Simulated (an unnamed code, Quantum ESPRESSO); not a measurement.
# Charging 1T-HgF2, 1 layer, part 2 of 5

How does the Fermi level of 1T-HgF2, 1 layer move as charge is added against a counter-electrode?

Quantum ESPRESSO 7.5; plane-wave DFT, PBE, GBRV ultrasoft pseudopotentials; geometry by the unnamed code with PAW datasets.

So far: Set-up; Relaxation with the unnamed code.

### 3. Ground state: charge -0.0171 e

ESM with bc3 puts vacuum below and a metal electrode at the cell's upper end, z = c/2, which holds the counter charge and sets the zero of potential. tot_charge counts missing electrons, so a negative value adds electrons. The energies and forces that the log prints for charged cells are not used here.

Level of this step: plane-wave DFT, PBE, GBRV ultrasoft pseudopotentials (Quantum ESPRESSO 7.5).

File q0.in:

```
&control
  prefix = 'q0'
  outdir = './out'
  pseudo_dir = './pseudo'
  calculation = 'scf'
  tprnfor = .true.
/
&system
  ibrav = 0
  nat = 3
  ntyp = 2
  ecutwfc = 40
  ecutrho = 200
  occupations = 'smearing'
  smearing = 'fd'
  degauss = 0.004
  assume_isolated = 'esm'
  esm_bc = 'bc3'
  tot_charge = -0.0171
/
&electrons
  conv_thr = 1e-08
  mixing_beta = 0.4
  electron_maxstep = 120
  mixing_mode = 'local-TF'
/
ATOMIC_SPECIES
  F   18.9984  f_pbe_v1.4.uspp.F.UPF
  Hg  200.5920  hg_pbe_v1.uspp.F.UPF
CELL_PARAMETERS angstrom
  3.68829053189451 -0.00000000000000 0.00000000000000
  -1.84414526594725 3.19415329715826 -0.00000000000000
  0.00000000000000 -0.00000000000000 18.19257585780000
ATOMIC_POSITIONS crystal
  F   0.666666666667 0.333333333333 0.055008105646
  Hg  -0.000000000000 0.000000000000 0.109934646083
  F   0.333333333333 0.666666666667 0.164861803446
K_POINTS automatic
  42 42 1 0 0 0
```

Run with:

```bash
OMP_NUM_THREADS=1 mpirun -n 4 pw.x -nk 4 -in q0.in > q0.out
```

The log of the run:

```text
Program PWSCF v.7.5 starts
[citation notice left out]

     Parallel version (MPI & OpenMP), running on       4 processor cores
     Number of MPI processes:                 4
     Threads/MPI process:                     1

     MPI processes distributed on     1 nodes
[...]
Current dimensions of program PWSCF are:
     Max number of different atomic species (ntypx) = 10
     Max number of k-points (npk) =  40000
     Max angular momentum in pseudopotentials (lmaxx) =  4
     Message from routine setup:
     using ibrav=0 with symmetry is DISCOURAGED, use correct ibrav instead

     K-points division:     npool     =       4
     Subspace diagonalization in iterative solution of the eigenvalue problem:
     a serial algorithm will be used

     G-vector sticks info
     --------------------
     sticks:   dense  smooth     PW     G-vecs:    dense   smooth      PW
     Sum         673     535    163                69155    49321    8145

     Using Slab Decomposition

     bravais-lattice index     =            0
     lattice parameter (alat)  =       6.9699  a.u.
     unit-cell volume          =    1446.3443 (a.u.)^3
     number of atoms/cell      =            3
     number of atomic types    =            2
     number of electrons       =        26.02
     number of Kohn-Sham states=           17
     kinetic-energy cutoff     =      40.0000  Ry
     charge density cutoff     =     200.0000  Ry
     scf convergence threshold =      1.0E-08
     mixing beta               =       0.4000
     number of iterations used =            8  local-TF  mixing
     Exchange-correlation= SLA  PW   PBE  PBE
                           (   1   4   3   4   0   0   0)

     Effective Screening Medium Method
     =================================
     Boundary Conditions: Vacuum-Slab-Metal
     total charge in unit cell        =  -0.0171
     grid points for fit at edges     =        4

     celldm(1)=   6.969859  celldm(2)=   0.000000  celldm(3)=   0.000000
     celldm(4)=   0.000000  celldm(5)=   0.000000  celldm(6)=   0.000000

     crystal axes: (cart. coord. in units of alat)
               a(1) = (   1.000000  -0.000000   0.000000 )
               a(2) = (  -0.500000   0.866025  -0.000000 )
               a(3) = (   0.000000  -0.000000   4.932522 )

     reciprocal axes: (cart. coord. in units 2 pi/alat)
               b(1) = (  1.000000  0.577350  0.000000 )
               b(2) = (  0.000000  1.154701  0.000000 )
               b(3) = (  0.000000  0.000000  0.202736 )

     PseudoPot. # 1 for F  read from file:
     ./pseudo/f_pbe_v1.4.uspp.F.UPF
     Pseudo is Ultrasoft, Zval =  7.0
     Generated by new atomic code, or converted to UPF format
     Using radial grid of  799 points,  4 beta functions with:
                l(1) =   0
                l(2) =   0
                l(3) =   1
                l(4) =   1
     Q(r) pseudized with  8 coefficients,  rinner =    0.950   0.950   0.950

     PseudoPot. # 2 for Hg read from file:
     ./pseudo/hg_pbe_v1.uspp.F.UPF
     Pseudo is Ultrasoft + core correction, Zval = 12.0
     Generated by new atomic code, or converted to UPF format
     Using radial grid of  985 points,  6 beta functions with:
                l(1) =   0
                l(2) =   0
                l(3) =   1
                l(4) =   1
                l(5) =   2
                l(6) =   2
     Q(r) pseudized with  8 coefficients,  rinner =    2.000   2.000   2.000
                                                       2.000   2.000

     atomic species   valence    mass     pseudopotential
     F                 7.00    18.99840     F ( 1.00)
     Hg               12.00   200.59200     Hg( 1.00)

      6 Sym. Ops. (no inversion) found

   Cartesian axes

     site n.     atom                  positions (alat units)
         1        F      tau(   1) = (   0.5000000   0.2886751   0.2713287  )
         2        Hg     tau(   2) = (   0.0000000   0.0000000   0.5422551  )
         3        F      tau(   3) = (  -0.0000000   0.5773503   0.8131845  )

     number of k points=   169  Fermi-Dirac smearing, width (Ry)=  0.0040

     Number of k-points >= 100: set verbosity='high' to print them.

     Dense  grid:    69155 G-vectors     FFT dimensions: (  32,  32, 160)

     Smooth grid:    49321 G-vectors     FFT dimensions: (  30,  30, 144)

     Initial potential from superposition of free atoms

     starting charge      25.9999, renormalised to      26.0171

     negative rho (up, down):  3.276E-04 0.000E+00
     Starting wfcs are   17 randomized atomic wfcs

     Self-consistent Calculation

     iteration #  1     ecut=    40.00 Ry     beta= 0.40
     Davidson diagonalization with overlap
     ethr =  1.00E-02,  avg # of iterations =  6.7

     negative rho (up, down):  3.595E-05 0.000E+00

     total energy              =    -204.97330278 Ry
     estimated scf accuracy    <       0.52853890 Ry

     iteration #  2     ecut=    40.00 Ry     beta= 0.40
[...]
negative rho (up, down):  5.482E-04 0.000E+00

[...]
total energy              =    -204.91214466 Ry
     estimated scf accuracy    <       0.19575891 Ry

     iteration #  3     ecut=    40.00 Ry     beta= 0.40
[...]
negative rho (up, down):  5.258E-03 0.000E+00

[...]
total energy              =    -204.97043470 Ry
     estimated scf accuracy    <       0.04633668 Ry

     iteration #  4     ecut=    40.00 Ry     beta= 0.40
[...]
c_bands:  2 eigenvalues not converged
     c_bands:  2 eigenvalues not converged
     c_bands:  2 eigenvalues not converged
     c_bands:  2 eigenvalues not converged
     c_bands:  3 eigenvalues not converged
     c_bands:  1 eigenvalues not converged
     c_bands:  2 eigenvalues not converged
     c_bands:  2 eigenvalues not converged
     c_bands:  2 eigenvalues not converged
     c_bands:  2 eigenvalues not converged
     c_bands:  3 eigenvalues not converged
     c_bands:  2 eigenvalues not converged
     c_bands:  2 eigenvalues not converged
     c_bands:  2 eigenvalues not converged
     c_bands:  2 eigenvalues not converged
     c_bands:  2 eigenvalues not converged
     c_bands:  3 eigenvalues not converged
     c_bands:  2 eigenvalues not converged
     c_bands:  2 eigenvalues not converged
[...]
c_bands:  1 eigenvalues not converged
     c_bands:  1 eigenvalues not converged
     c_bands:  1 eigenvalues not converged
     c_bands:  1 eigenvalues not converged
     c_bands:  2 eigenvalues not converged
[...]
negative rho (up, down):  2.517E-03 0.000E+00

[...]
total energy              =    -204.99538026 Ry
     estimated scf accuracy    <       0.00013044 Ry

     iteration # 11     ecut=    40.00 Ry     beta= 0.40
[...]
c_bands:  1 eigenvalues not converged
     c_bands:  1 eigenvalues not converged
     c_bands:  1 eigenvalues not converged
     c_bands:  1 eigenvalues not converged
     c_bands:  1 eigenvalues not converged
     c_bands:  1 eigenvalues not converged
     c_bands:  1 eigenvalues not converged
     c_bands:  1 eigenvalues not converged
     c_bands:  1 eigenvalues not converged
     c_bands:  1 eigenvalues not converged
     c_bands:  1 eigenvalues not converged
     c_bands:  1 eigenvalues not converged
[...]
negative rho (up, down):  6.746E-04 0.000E+00

[...]
total energy              =    -204.99549003 Ry
     estimated scf accuracy    <       0.00005063 Ry

     iteration # 12     ecut=    40.00 Ry     beta= 0.40
[...]
c_bands:  1 eigenvalues not converged
     c_bands:  1 eigenvalues not converged
     c_bands:  2 eigenvalues not converged
     c_bands:  2 eigenvalues not converged
     c_bands:  2 eigenvalues not converged
     c_bands:  2 eigenvalues not converged
     c_bands:  2 eigenvalues not converged
     c_bands:  2 eigenvalues not converged
     c_bands:  1 eigenvalues not converged
     c_bands:  2 eigenvalues not converged
     c_bands:  1 eigenvalues not converged
     c_bands:  1 eigenvalues not converged
     c_bands:  1 eigenvalues not converged
     c_bands:  1 eigenvalues not converged
     c_bands:  1 eigenvalues not converged
     c_bands:  1 eigenvalues not converged
     c_bands:  1 eigenvalues not converged
     c_bands:  2 eigenvalues not converged
     c_bands:  2 eigenvalues not converged
     c_bands:  1 eigenvalues not converged
     c_bands:  1 eigenvalues not converged
     c_bands:  1 eigenvalues not converged
     c_bands:  1 eigenvalues not converged
     c_bands:  2 eigenvalues not converged
     c_bands:  1 eigenvalues not converged
     c_bands:  1 eigenvalues not converged
     c_bands:  1 eigenvalues not converged
     c_bands:  1 eigenvalues not converged
     c_bands:  1 eigenvalues not converged
     c_bands:  1 eigenvalues not converged
     c_bands:  1 eigenvalues not converged
     c_bands:  1 eigenvalues not converged
     c_bands:  1 eigenvalues not converged
     c_bands:  1 eigenvalues not converged
     c_bands:  1 eigenvalues not converged
     c_bands:  2 eigenvalues not converged
[...]
negative rho (up, down):  6.251E-04 0.000E+00

[...]
total energy              =    -204.99551346 Ry
     estimated scf accuracy    <       0.00018085 Ry

     iteration # 13     ecut=    40.00 Ry     beta= 0.40
[...]
c_bands:  1 eigenvalues not converged
     c_bands:  1 eigenvalues not converged
[...]
negative rho (up, down):  4.929E-04 0.000E+00

[...]
total energy              =    -204.99537115 Ry
     estimated scf accuracy    <       0.00008968 Ry

     iteration # 14     ecut=    40.00 Ry     beta= 0.40
[...]
negative rho (up, down):  3.417E-04 0.000E+00

[...]
total energy              =    -204.99539471 Ry
     estimated scf accuracy    <       0.00000187 Ry

     iteration # 15     ecut=    40.00 Ry     beta= 0.40
[...]
c_bands:  1 eigenvalues not converged
     c_bands:  1 eigenvalues not converged
     c_bands:  1 eigenvalues not converged
[...]
negative rho (up, down):  3.621E-04 0.000E+00

[...]
total energy              =    -204.99533697 Ry
     estimated scf accuracy    <       0.00005906 Ry

     iteration # 16     ecut=    40.00 Ry     beta= 0.40
[...]
c_bands:  1 eigenvalues not converged
[...]
negative rho (up, down):  3.334E-04 0.000E+00

[...]
total energy              =    -204.99531318 Ry
     estimated scf accuracy    <       0.00000364 Ry

     iteration # 17     ecut=    40.00 Ry     beta= 0.40
[...]
c_bands:  1 eigenvalues not converged
[...]
negative rho (up, down):  2.963E-04 0.000E+00

[...]
total energy              =    -204.99532184 Ry
     estimated scf accuracy    <       0.00000519 Ry

     iteration # 18     ecut=    40.00 Ry     beta= 0.40
[...]
negative rho (up, down):  2.764E-04 0.000E+00

[...]
total energy              =    -204.99531044 Ry
     estimated scf accuracy    <       0.00000331 Ry

     iteration # 19     ecut=    40.00 Ry     beta= 0.40
[...]
negative rho (up, down):  2.801E-04 0.000E+00

[...]
total energy              =    -204.99531826 Ry
     estimated scf accuracy    <       0.00000010 Ry

     iteration # 20     ecut=    40.00 Ry     beta= 0.40
[...]
c_bands:  1 eigenvalues not converged
     c_bands:  1 eigenvalues not converged
     c_bands:  1 eigenvalues not converged
     c_bands:  1 eigenvalues not converged
     c_bands:  1 eigenvalues not converged
     c_bands:  2 eigenvalues not converged
     c_bands:  1 eigenvalues not converged
     c_bands:  2 eigenvalues not converged
     c_bands:  2 eigenvalues not converged
     c_bands:  2 eigenvalues not converged
     c_bands:  1 eigenvalues not converged
     c_bands:  1 eigenvalues not converged
[...]
negative rho (up, down):  2.881E-04 0.000E+00

[...]
total energy              =    -204.99532702 Ry
     estimated scf accuracy    <       0.00000003 Ry

     iteration # 21     ecut=    40.00 Ry     beta= 0.40
[...]
c_bands:  1 eigenvalues not converged
     c_bands:  1 eigenvalues not converged
     c_bands:  1 eigenvalues not converged
     c_bands:  1 eigenvalues not converged
[...]
negative rho (up, down):  2.814E-04 0.000E+00

[...]
End of self-consistent calculation

     Number of k-points >= 100: set verbosity='high' to print the bands.

     the Fermi energy is    -4.8579 ev

!    total energy              =    -204.99532372 Ry
     estimated scf accuracy    <          2.6E-09 Ry
     smearing contrib. (-TS)   =      -0.00013564 Ry
     internal energy E=F+TS    =    -204.99518807 Ry

     The total energy is F=E-TS. E is the sum of the following terms:
     one-electron contribution =   -5103.62144868 Ry
     hartree contribution      =    2562.16426403 Ry
     xc contribution           =     -57.72151168 Ry
     ewald contribution        =    2394.18350825 Ry

     convergence has been achieved in  21 iterations

     negative rho (up, down):  2.814E-04 0.000E+00

     Forces acting on atoms (cartesian axes, Ry/au):

     atom    1 type  1   force =     0.00000000   -0.00000000   -0.00054620
     atom    2 type  2   force =     0.00000000    0.00000000   -0.00323492
     atom    3 type  1   force =    -0.00000000   -0.00000000    0.00371240

     Total force =     0.004954     Total SCF correction =     0.000263

[...]
=------------------------------------------------------------------------------=
   JOB DONE.
=------------------------------------------------------------------------------=
[...]
```

The job ended (4 MPI ranks of Arm Neoverse V2, shared host).

Read from the output:

| Item | Value |
| --- | --- |
| Fermi energy | -4.858 eV |
| vacuum line at the lower end of the cell, over the Fermi level | 6.391 eV |
| slope of the potential above | -0.2625 eV/Å |
| vacuum line at the upper end of the cell, over the Fermi level | 4.858 eV |

Electrostatic potential energy of an electron; zero at the Fermi level. Table of potential energy, planar mean by z:

z (Å), potential energy, planar mean (eV) and a bar from the least value:
```
     -9.0       6.39 ##############################
     -8.5       6.39 ##############################
     -8.0       6.39 ##############################
     -7.5       6.39 ##############################
     -7.0       6.39 ##############################
     -6.5       6.39 ##############################
     -6.0       6.39 ##############################
     -5.5       6.39 ##############################
     -5.0       6.39 ##############################
     -4.5       6.39 ##############################
     -4.0       6.39 ##############################
     -3.5       6.39 ##############################
     -3.0       6.39 ##############################
     -2.5       6.39 ##############################
     -2.0       6.39 ##############################
     -1.5       6.39 ##############################
     -1.0       6.38 ##############################
     -0.5       6.33 ##############################
      0.0       6.02 #############################
      0.5       3.57 ########################
      1.0      -3.67 ########
      1.5      -5.50 ####
      2.0      -7.36 
      2.5      -5.50 ####
      3.0      -3.69 ########
      3.5       3.55 ########################
      4.0       5.80 #############################
      4.5       6.00 #############################
      5.0       5.92 #############################
      5.5       5.80 #############################
      6.0       5.67 ############################
      6.5       5.54 ############################
      7.0       5.41 ############################
      7.5       5.28 ############################
      8.0       5.15 ###########################
      8.5       5.01 ###########################
```

The run needed 21 iterations to bring the estimated error under 1e-08 Ry.

Inside the slab this potential holds the local part of the pseudopotentials, which can be repulsive at the nuclei; only its value in the vacuum has a meaning of its own.

Gauss's law asks for a slope of 180.95 q/A = -0.263 eV/Å in the gap; the run gives -0.263.

### 4. Self-consistent run: charge -0.0086 e

The charge is stepped; where the run before has converged, its density is the start.

q1.in, as its differences from the input of step 3:

```diff
@@ -1,3 +1,3 @@
 &control
-  prefix = 'q0'
+  prefix = 'q1'
   outdir = './out'
@@ -18,3 +18,3 @@
   esm_bc = 'bc3'
-  tot_charge = -0.0171
+  tot_charge = -0.0086
 /
@@ -25,2 +25,3 @@
   mixing_mode = 'local-TF'
+  startingpot = 'file'
 /
```

Run with:

```bash
cp -r out/q0.save out/q1.save
OMP_NUM_THREADS=1 mpirun -n 4 pw.x -nk 4 -in q1.in > q1.out
```

The log of the run:

```text
[banner, memory and clock lines left out]
Program PWSCF v.7.5 starts
[...]
Message from routine setup:
[...]
number of electrons       =        26.01
     number of Kohn-Sham states=           17
     kinetic-energy cutoff     =      40.0000  Ry
     charge density cutoff     =     200.0000  Ry
[...]
number of k points=   169  Fermi-Dirac smearing, width (Ry)=  0.0040
[...]
Dense  grid:    69155 G-vectors     FFT dimensions: (  32,  32, 160)
[...]
The initial density is read from file :
[...]
negative rho (up, down):  2.814E-04 0.000E+00
     Starting wfcs are   17 randomized atomic wfcs
[...]
negative rho (up, down):  2.385E-04 0.000E+00
[...]
estimated scf accuracy    <       0.00029289 Ry
[...]
negative rho (up, down):  2.083E-04 0.000E+00
[...]
estimated scf accuracy    <       0.00012973 Ry
[...]
negative rho (up, down):  1.889E-04 0.000E+00
[...]
estimated scf accuracy    <       0.00006587 Ry
[...]
negative rho (up, down):  1.811E-04 0.000E+00
[...]
estimated scf accuracy    <       0.00001479 Ry
[...]
negative rho (up, down):  1.781E-04 0.000E+00
[...]
estimated scf accuracy    <       0.00000521 Ry
[...]
negative rho (up, down):  1.788E-04 0.000E+00
[...]
estimated scf accuracy    <       0.00000168 Ry
[...]
negative rho (up, down):  1.840E-04 0.000E+00
[...]
estimated scf accuracy    <       0.00000041 Ry
[...]
negative rho (up, down):  2.142E-04 0.000E+00
[...]
estimated scf accuracy    <       0.00000036 Ry
[...]
negative rho (up, down):  2.440E-04 0.000E+00
[...]
estimated scf accuracy    <       0.00000026 Ry
[...]
negative rho (up, down):  2.551E-04 0.000E+00
[...]
estimated scf accuracy    <       0.00000006 Ry
[...]
negative rho (up, down):  2.742E-04 0.000E+00
[...]
estimated scf accuracy    <       0.00000002 Ry
[...]
negative rho (up, down):  2.773E-04 0.000E+00
[...]
estimated scf accuracy    <       0.00000001 Ry
[...]
negative rho (up, down):  2.842E-04 0.000E+00
[...]
the Fermi energy is    -5.6495 ev
!    total energy              =    -204.99204239 Ry
     estimated scf accuracy    <          2.3E-09 Ry
     smearing contrib. (-TS)   =      -0.00009142 Ry
     internal energy E=F+TS    =    -204.99195096 Ry
[...]
one-electron contribution =   -5102.19984315 Ry
     hartree contribution      =    2560.74094070 Ry
     xc contribution           =     -57.71655676 Ry
     ewald contribution        =    2394.18350825 Ry
     convergence has been achieved in  13 iterations
     negative rho (up, down):  2.842E-04 0.000E+00
[...]
Total force =     0.002812     Total SCF correction =     0.000089
[...]
```

Hardware: 4 MPI ranks.

This step gave:

```
Fermi energy                                                   : -5.649 eV
vacuum line at the lower end of the cell, over the Fermi level : 6.421 eV
slope of the potential above                                   : -0.1320 eV/Å
vacuum line at the upper end of the cell, over the Fermi level : 5.650 eV
```

The electrode's potential over the Fermi level goes from 4.858 to 5.650 eV, the far face's from 6.391 to 6.421 eV.

(Part 2 of 5 ends here.)

[Logs are printed without paths, hosts, clocks, repeated set-up lines and the standing remarks that a program may print on its own settings, such as how far it seeks lower states.]

[Hosts, paths, dates, database ids (printed as entryN), source tags and the programs' standing remarks are cut or masked in the printed files.]

[Maps of the electrostatic potential energy from the unnamed code leave out the sawtooth potential of an applied field or a dipole correction, so their vacuum need not be flat; planar profiles and work functions include it.]
